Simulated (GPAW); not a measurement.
# H-SiC-H chair monolayer: work function by functional and basis

Wanted: work functions and dipole of H-SiC-H chair monolayer, with the cost of each level. Where a layer proves gapped, the work function hangs on where the smearing puts the Fermi level, and the band edges take its place.

Method: GPAW, PAW setups; layer in a repeated cell with vacuum, relaxation of atoms and in-plane cell, in the first sound run; inputs show where later runs differ, in GPAW 26.7.0.

**1. The structure**

The cell holds 4 atoms: 2 H, 1 C and 1 Si. Cell: a = 3.086 Å, b = 3.086 Å, c = 19.113 Å, α = 90.0°, β = 90.0°, γ = 120.0°. Vacuum lies along c.

Structure file:

```cif
data_structure
_symmetry_space_group_name_H-M 'P 1'
_symmetry_Int_Tables_number 1
_cell_length_a 3.0855
_cell_length_b 3.0855
_cell_length_c 19.1133
_cell_angle_alpha 90.000
_cell_angle_beta 90.000
_cell_angle_gamma 120.000
_cell_volume 157.59
loop_
_atom_site_label
_atom_site_type_symbol
_atom_site_fract_x
_atom_site_fract_y
_atom_site_fract_z
_atom_site_occupancy
H1 H 0.66667 0.33333 0.41856 1
C2 C 0.66667 0.33333 0.47454 1
Si3 Si 0.33333 0.66667 0.50715 1
H4 H 0.33333 0.66667 0.58145 1
```

**2. Relaxing the atoms**

Forces are removed first; all later runs use this geometry.

run.py

```python
import json
import numpy as np
from ase import Atoms
from ase.filters import FrechetCellFilter
from ase.optimize import BFGS
from gpaw import GPAW, PW

slab = Atoms(
    ['H', 'C', 'Si', 'H'],
    positions=[
        [1.54275, 0.89071, 8.00000],
        [1.54275, 0.89071, 9.07000],
        [-0.00000, 1.78141, 9.69333],
        [-0.00000, 1.78141, 11.11333]],
    cell=[[3.0855, 0.0, 0.0], [-1.54275, 2.67212, 0.0], [0.0, 0.0, 19.1133]],
    pbc=[True, True, True])

slab.calc = GPAW(mode=PW(600), xc='PBE', kpts={'size': (12, 12, 1), 'gamma': True},
                 occupations={'name': 'fermi-dirac', 'width': 0.05}, nbands='200%',
                 convergence={'density': 1e-05}, maxiter=200,
                 symmetry={'tolerance': 1e-3}, txt='slab.txt')
result = {}
# The in-plane cell is free; stress needs a cell that repeats along all three vectors
path = []
opt = BFGS(FrechetCellFilter(slab, mask=[1, 1, 0, 0, 0, 1]), maxstep=0.2)
opt.attach(lambda: path.append((slab.get_potential_energy(), slab.positions.tolist(), slab.get_forces().tolist())))
result['relaxed'] = bool(opt.run(fmax=0.02, steps=45))
result['path'] = path
result['cell'] = slab.cell.tolist()
print('in-plane lattice', slab.cell.cellpar().round(4)[[0, 1, 5]])
energy = slab.get_potential_energy()
fermi = slab.calc.get_fermi_level()
v = slab.calc.get_electrostatic_potential().mean((0, 1)) - fermi
n = slab.calc.get_pseudo_density().mean((0, 1))
L = slab.cell[2, 2]
z = np.arange(len(v)) * L / len(v)
low, high = slab.positions[:, 2].min(), slab.positions[:, 2].max()
below, above = np.interp([low - 5.8, high + 5.8], z, v)
slopes = [np.interp(x, z, np.gradient(v, z)) for x in (low - 5.8, high + 5.8)]
eps = np.array([[slab.calc.get_eigenvalues(k, s) for k in range(len(slab.calc.get_ibz_k_points()))]
                for s in range(slab.calc.get_number_of_spins())]) - fermi
top, bottom = eps[eps < 0].max(), eps[eps > 0].min()
dipole = slab.get_dipole_moment()[2]
print(f'energy {energy:.4f} eV, Fermi level {fermi:.4f} eV, dipole {dipole:.5f} e A')
print(f'potential 5.8 A off the faces, from the Fermi level: lower {below:.4f} eV, upper {above:.4f} eV')
print(f'slope of the potential there: lower {slopes[0]:.5f}, upper {slopes[1]:.5f} eV/A')
print(f'nearest levels on the mesh: {top:.4f} and {bottom:.4f} eV')
print('magnetic moment', round(slab.get_magnetic_moment(), 3))
result.update(energy=energy, fermi=fermi, dipole=dipole, below=below, above=above, slopes=slopes, edges=[top, bottom],
              z=z.tolist(), v=v.tolist(), n=n.tolist(), positions=slab.positions.tolist(),
              forces=slab.get_forces(apply_constraint=False).tolist(), moments=slab.get_magnetic_moments().tolist())
json.dump(result, open('result.json', 'w'))
```

Started as:

```bash
> OMP_NUM_THREADS=1 OPENBLAS_NUM_THREADS=1 python run.py
```

Output:

```text
Step          Energy          fmax
BFGS:    0      -21.751795        2.140169
BFGS:    1      -21.834153        0.483551
BFGS:    2      -21.841634        0.274641
BFGS:    3      -21.849852        0.215994
BFGS:    4      -21.853294        0.177625
BFGS:    5      -21.855612        0.146030
BFGS:    6      -21.856394        0.091399
BFGS:    7      -21.857072        0.109432
BFGS:    8      -21.857686        0.098491
BFGS:    9      -21.858048        0.047500
BFGS:   10      -21.858113        0.008884
in-plane lattice [  3.129   3.129 120.   ]
energy -21.8581 eV, Fermi level -1.5310 eV, dipole -0.09957 e A
potential 5.8 A off the faces, from the Fermi level: lower 3.1738 eV, upper 3.6552 eV
slope of the potential there: lower -0.11127, upper -0.11106 eV/A
nearest levels on the mesh: -1.9655 and 2.0108 eV
magnetic moment 0.0
```

Run time: 2.2 min. Hardware: 1 thread of Arm Neoverse V2, shared host; peak memory 0.3 GiB.

This step gave:

| Quantity | Value |
| --- | --- |
| dipole along the normal | -0.09957 e·Å |
| levels nearest the Fermi level on the mesh | -1.965, 2.011 eV from the Fermi level |

Electrostatic potential energy of an electron (without an applied field's), less the Fermi level, planar mean against z:

z (Å), electrostatic potential energy of an electron (without an applied field's), less the Fermi level, planar mean (eV) and a bar from the least value:
```
      0.0        3.4 #############################
      0.5        3.4 #############################
      1.0        3.3 #############################
      1.5        3.2 #############################
      2.0        3.2 #############################
      2.5        3.1 #############################
      3.0        3.1 #############################
      3.5        3.0 #############################
      4.0        3.0 ############################
      4.5        2.9 ############################
      5.0        2.9 ############################
      5.5        2.8 ############################
      6.0        2.7 ############################
      6.5        2.7 ############################
      7.0        2.5 ############################
      7.5        1.8 ###########################
      8.0       -0.3 ########################
      8.5       -1.5 ######################
      9.0      -14.5 #####
      9.5      -18.0 
     10.0      -11.0 #########
     10.5       -1.2 #######################
     11.0        1.0 ##########################
     11.5        2.7 ############################
     12.0        3.9 ##############################
     12.5        4.1 ##############################
     13.0        4.1 ##############################
     13.5        4.0 ##############################
     14.0        4.0 ##############################
     14.5        3.9 ##############################
     15.0        3.9 ##############################
     15.5        3.8 ##############################
     16.0        3.8 ##############################
     16.5        3.7 #############################
     17.0        3.7 #############################
     17.5        3.6 #############################
     18.0        3.5 #############################
     18.5        3.5 #############################
     19.0        3.4 #############################
```

Table of pseudo valence density, planar mean by z:

z (Å), pseudo valence density, planar mean (e/Å³) and a bar from the least value:
```
     0.00      0.000 
     0.53      0.000 
     1.06      0.000 
     1.59      0.000 
     2.12      0.000 
     2.48      0.000 
     3.01      0.000 
     3.54      0.000 
     4.07      0.000 
     4.60      0.000 
     5.13      0.000 
     5.66      0.000 
     6.19      0.001 
     6.73      0.004 
     7.08      0.012 #
     7.61      0.068 ###
     8.14      0.209 ##########
     8.67      0.397 ###################
     9.20      0.627 ##############################
     9.73      0.360 #################
    10.26      0.207 ##########
    10.80      0.175 ########
    11.33      0.124 ######
    11.86      0.028 #
    12.21      0.009 
    12.74      0.002 
    13.27      0.000 
    13.80      0.000 
    14.34      0.000 
    14.87      0.000 
    15.40      0.000 
    15.93      0.000 
    16.46      0.000 
    16.81      0.000 
    17.34      0.000 
    17.87      0.000 
    18.41      0.000 
    18.94      0.000
```

The relaxation lowered the energy of the cell by 0.106 eV (energies extrapolated to zero smearing; the optimiser's log prints free energies). The largest force left on a free atom is 0.0089 eV/Å.

**3. Plane waves, PBE**

The work function is the vacuum plateau of the electrostatic potential less the Fermi level; a dipole layer lets the two faces have plateaus of their own.

This step: GPAW, PAW setups; slab in vacuum (GPAW 26.7.0).

The cell differs from the one that the last finished run ended in (c 19.113 → 19.182 Å).

run.py, as its differences from that of step 2:

```diff
@@ -3,4 +3,2 @@
 from ase import Atoms
-from ase.filters import FrechetCellFilter
-from ase.optimize import BFGS
 from gpaw import GPAW, PW
@@ -10,22 +8,15 @@
     positions=[
-        [1.54275, 0.89071, 8.00000],
-        [1.54275, 0.89071, 9.07000],
-        [-0.00000, 1.78141, 9.69333],
-        [-0.00000, 1.78141, 11.11333]],
-    cell=[[3.0855, 0.0, 0.0], [-1.54275, 2.67212, 0.0], [0.0, 0.0, 19.1133]],
-    pbc=[True, True, True])
+        [1.56451, 0.90327, 8.00000],
+        [1.56451, 0.90327, 9.10794],
+        [-0.00000, 1.80654, 9.68316],
+        [-0.00000, 1.80654, 11.18235]],
+    cell=[[3.12903, 0.0, 0.0], [-1.56451, 2.70981, 0.0], [0.0, 0.0, 19.1824]],
+    pbc=[True, True, False])
 
-slab.calc = GPAW(mode=PW(600), xc='PBE', kpts={'size': (12, 12, 1), 'gamma': True},
+slab.calc = GPAW(mode=PW(500), xc='PBE', kpts={'size': (12, 12, 1), 'gamma': True},
                  occupations={'name': 'fermi-dirac', 'width': 0.05}, nbands='200%',
                  convergence={'density': 1e-05}, maxiter=200,
+                 poissonsolver={'dipolelayer': 'xy'},
                  symmetry={'tolerance': 1e-3}, txt='slab.txt')
 result = {}
-# The in-plane cell is free; stress needs a cell that repeats along all three vectors
-path = []
-opt = BFGS(FrechetCellFilter(slab, mask=[1, 1, 0, 0, 0, 1]), maxstep=0.2)
-opt.attach(lambda: path.append((slab.get_potential_energy(), slab.positions.tolist(), slab.get_forces().tolist())))
-result['relaxed'] = bool(opt.run(fmax=0.02, steps=45))
-result['path'] = path
-result['cell'] = slab.cell.tolist()
-print('in-plane lattice', slab.cell.cellpar().round(4)[[0, 1, 5]])
 energy = slab.get_potential_energy()
```

Output:

```text
energy -21.8372 eV, Fermi level -2.5027 eV, dipole -0.08183 e A
potential 5.8 A off the faces, from the Fermi level: lower 3.5058 eV, upper 5.2521 eV
slope of the potential there: lower -0.00013, upper 0.00016 eV/A
nearest levels on the mesh: -1.0071 and 2.7784 eV
magnetic moment 0.0
```

Run time: 14 s. Hardware: 1 thread; peak memory 0.2 GiB.

Numbers from this step:

```yaml
dipole_along_the_normal: -0.08183 e·Å
levels_nearest_the_fermi_level_on_the_mesh: -1.007, 2.778 eV from the Fermi level
upper_work_function: 5.252 eV
lower_work_function: 3.506 eV
upper_ionisation_energy: 6.259 eV
```

Table of electrostatic potential energy of an electron (without an applied field's), less the Fermi level, planar mean by z:

| z (Å) | electrostatic potential energy of an electron (without an applied field's), less the Fermi level, planar mean (eV) |
| --- | --- |
| 0 | 4.38 |
| 1 | 3.51 |
| 2 | 3.51 |
| 3 | 3.51 |
| 4 | 3.51 |
| 5 | 3.50 |
| 6 | 3.50 |
| 7 | 3.35 |
| 8 | 0.673 |
| 9 | -12.9 |
| 10 | -10.7 |
| 11 | 1.99 |
| 12 | 4.90 |
| 13 | 5.24 |
| 14 | 5.25 |
| 15 | 5.25 |
| 16 | 5.25 |
| 17 | 5.25 |
| 18 | 5.25 |
| 19 | 4.83 |

Table of pseudo valence density, planar mean by z:

| z (Å) | pseudo valence density, planar mean (e/Å³) |
| --- | --- |
| 5.0 | 1.7e-5 |
| 5.5 | 7.8e-5 |
| 6.0 | 3.7e-4 |
| 6.5 | 0.00174 |
| 7.0 | 0.00910 |
| 7.5 | 0.0454 |
| 8.0 | 0.172 |
| 8.5 | 0.305 |
| 9.0 | 0.559 |
| 9.5 | 0.528 |
| 10.0 | 0.265 |
| 10.5 | 0.185 |
| 11.0 | 0.175 |
| 11.5 | 0.0861 |
| 12.0 | 0.0203 |
| 12.5 | 0.00409 |
| 13.0 | 8.4e-4 |
| 13.5 | 1.7e-4 |
| 14.0 | 3.4e-5 |

The layer is gapped, so the Fermi level lies somewhere inside the gap, set by smearing and numerics, and these work functions are no property of the material; the band edges below the vacuum level are. The potential is flat to 1.6e-4 eV/Å where it is read, so the vacuum is wide enough.

**4. Self-consistent run: xc = "RPBE"**

The same geometry under RPBE, to see how far the functional moves the levels against the vacuum.

run.py, as its differences from that of step 3:

```diff
@@ -15,3 +15,3 @@
 
-slab.calc = GPAW(mode=PW(500), xc='PBE', kpts={'size': (12, 12, 1), 'gamma': True},
+slab.calc = GPAW(mode=PW(500), xc='RPBE', kpts={'size': (12, 12, 1), 'gamma': True},
                  occupations={'name': 'fermi-dirac', 'width': 0.05}, nbands='200%',
```

Output:

```text
energy -21.0111 eV, Fermi level -2.4677 eV, dipole -0.08268 e A
potential 5.8 A off the faces, from the Fermi level: lower 3.4669 eV, upper 5.2312 eV
slope of the potential there: lower -0.00013, upper 0.00016 eV/A
nearest levels on the mesh: -0.9702 and 2.6669 eV
magnetic moment 0.0
```

Elapsed: 15 s, on 1 thread; peak memory 0.2 GiB.

This step gave:

```
dipole along the normal                    : -0.08268 e·Å
levels nearest the Fermi level on the mesh : -0.9702, 2.667 eV from the Fermi level
upper work function                        : 5.231 eV
lower work function                        : 3.467 eV
upper ionisation energy                    : 6.201 eV
```

Table of electrostatic potential energy of an electron (without an applied field's), less the Fermi level, planar mean by z:

z (Å), electrostatic potential energy of an electron (without an applied field's), less the Fermi level, planar mean (eV) and a bar from the least value:
```
        0        4.3 #############################
        1        3.5 ###########################
        2        3.5 ###########################
        3        3.5 ###########################
        4        3.5 ###########################
        5        3.5 ###########################
        6        3.5 ###########################
        7        3.3 ###########################
        8        0.6 ######################
        9      -12.9 
       10      -10.7 ####
       11        2.0 #########################
       12        4.9 #############################
       13        5.2 ##############################
       14        5.2 ##############################
       15        5.2 ##############################
       16        5.2 ##############################
       17        5.2 ##############################
       18        5.2 ##############################
       19        4.8 #############################
```

Table of pseudo valence density, planar mean by z:

z (Å), pseudo valence density, planar mean (e/Å³) and a bar:
```
        5      0.000 
        6      0.000 
        7      0.009 
        8      0.173 #########
        9      0.559 ##############################
       10      0.264 ##############
       11      0.176 #########
       12      0.020 #
       13      0.001 
       14      0.000
```

Force by atom:

| atom | x (eV/Å) | y (eV/Å) | z (eV/Å) | size |
| --- | --- | --- | --- | --- |
| H1 | 0.000 | 0.000 | -0.033 | 0.033 |
| C2 | 0.000 | 0.000 | -0.123 | 0.123 |
| Si3 | 0.000 | 0.000 | 0.135 | 0.135 |
| H4 | 0.000 | 0.000 | 0.021 | 0.021 |

The highest filled level lies 0.970 eV under the Fermi level, so the ionisation energy from the upper face is 5.231 + 0.970 = 6.201 eV, against 6.259 eV in the base run.

**5. OptPBE vdW: xc = "optPBE-vdW"**

The same geometry under optPBE-vdW, to see how far the functional moves the levels against the vacuum (the van der Waals functionals take revPBE setups).

run.py, as its differences from that of step 4:

```diff
@@ -15,3 +15,3 @@
 
-slab.calc = GPAW(mode=PW(500), xc='RPBE', kpts={'size': (12, 12, 1), 'gamma': True},
+slab.calc = GPAW(mode=PW(500), xc='optPBE-vdW', kpts={'size': (12, 12, 1), 'gamma': True},
                  occupations={'name': 'fermi-dirac', 'width': 0.05}, nbands='200%',
```

Output:

```text
energy -28.9799 eV, Fermi level -2.7087 eV, dipole -0.08086 e A
potential 5.8 A off the faces, from the Fermi level: lower 3.7654 eV, upper 5.4910 eV
slope of the potential there: lower -0.00013, upper 0.00016 eV/A
nearest levels on the mesh: -1.0085 and 2.3353 eV
magnetic moment 0.0
```

Run time: 22 s. Hardware: 1 thread; peak memory 0.36 GiB.

This step gave:

- dipole along the normal: -0.08086 e·Å
- levels nearest the Fermi level on the mesh: -1.009, 2.335 eV from the Fermi level
- upper work function: 5.491 eV
- lower work function: 3.765 eV
- upper ionisation energy: 6.499 eV

The highest filled level lies 1.01 eV under the Fermi level, so the ionisation energy from the upper face is 5.491 + 1.01 = 6.499 eV, against 6.259 eV in the base run.

**6. Self-consistent run: xc = "revPBE"**

The same geometry under revPBE, to see how far the functional moves the levels against the vacuum.

run.py, as its differences from that of step 5:

```diff
@@ -15,3 +15,3 @@
 
-slab.calc = GPAW(mode=PW(500), xc='optPBE-vdW', kpts={'size': (12, 12, 1), 'gamma': True},
+slab.calc = GPAW(mode=PW(500), xc='revPBE', kpts={'size': (12, 12, 1), 'gamma': True},
                  occupations={'name': 'fermi-dirac', 'width': 0.05}, nbands='200%',
```

Output:

```text
energy -21.0965 eV, Fermi level -2.4535 eV, dipole -0.08265 e A
potential 5.8 A off the faces, from the Fermi level: lower 3.4460 eV, upper 5.2099 eV
slope of the potential there: lower -0.00013, upper 0.00016 eV/A
nearest levels on the mesh: -0.9810 and 2.7289 eV
magnetic moment 0.0
```

Wall time 15 s (1 thread); peak memory 0.2 GiB.

This step gave:

```yaml
dipole_along_the_normal: -0.08265 e·Å
levels_nearest_the_fermi_level_on_the_mesh: -0.9810, 2.729 eV from the Fermi level
upper_work_function: 5.210 eV
lower_work_function: 3.446 eV
upper_ionisation_energy: 6.191 eV
```

The highest filled level lies 0.981 eV under the Fermi level, so the ionisation energy from the upper face is 5.210 + 0.981 = 6.191 eV, against 6.259 eV in the base run.

**7. Self-consistent run: xc = "LDA"**

The same geometry under LDA, to see how far the functional moves the levels against the vacuum.

run.py, as its differences from that of step 6:

```diff
@@ -15,3 +15,3 @@
 
-slab.calc = GPAW(mode=PW(500), xc='revPBE', kpts={'size': (12, 12, 1), 'gamma': True},
+slab.calc = GPAW(mode=PW(500), xc='LDA', kpts={'size': (12, 12, 1), 'gamma': True},
                  occupations={'name': 'fermi-dirac', 'width': 0.05}, nbands='200%',
```

Output:

```text
energy -23.3854 eV, Fermi level -2.7160 eV, dipole -0.07969 e A
potential 5.8 A off the faces, from the Fermi level: lower 3.7370 eV, upper 5.4375 eV
slope of the potential there: lower -0.00013, upper 0.00016 eV/A
nearest levels on the mesh: -0.9653 and 2.9220 eV
magnetic moment 0.0
```

Wall time 13 s (1 thread); peak memory 0.19 GiB.

Numbers from this step:

```yaml
dipole_along_the_normal: -0.07969 e·Å
levels_nearest_the_fermi_level_on_the_mesh: -0.9653, 2.922 eV from the Fermi level
upper_work_function: 5.438 eV
lower_work_function: 3.737 eV
upper_ionisation_energy: 6.403 eV
```

The highest filled level lies 0.965 eV under the Fermi level, so the ionisation energy from the upper face is 5.438 + 0.965 = 6.403 eV, against 6.259 eV in the base run.

[end of part 1 of 2]

[Logs are printed without paths, hosts, clocks, repeated set-up lines and the standing remarks that a program may print on its own settings, such as how far it seeks lower states.]

[Hosts, paths, dates, database ids (printed as entryN), source tags and the programs' standing remarks are cut or masked in the printed files.]
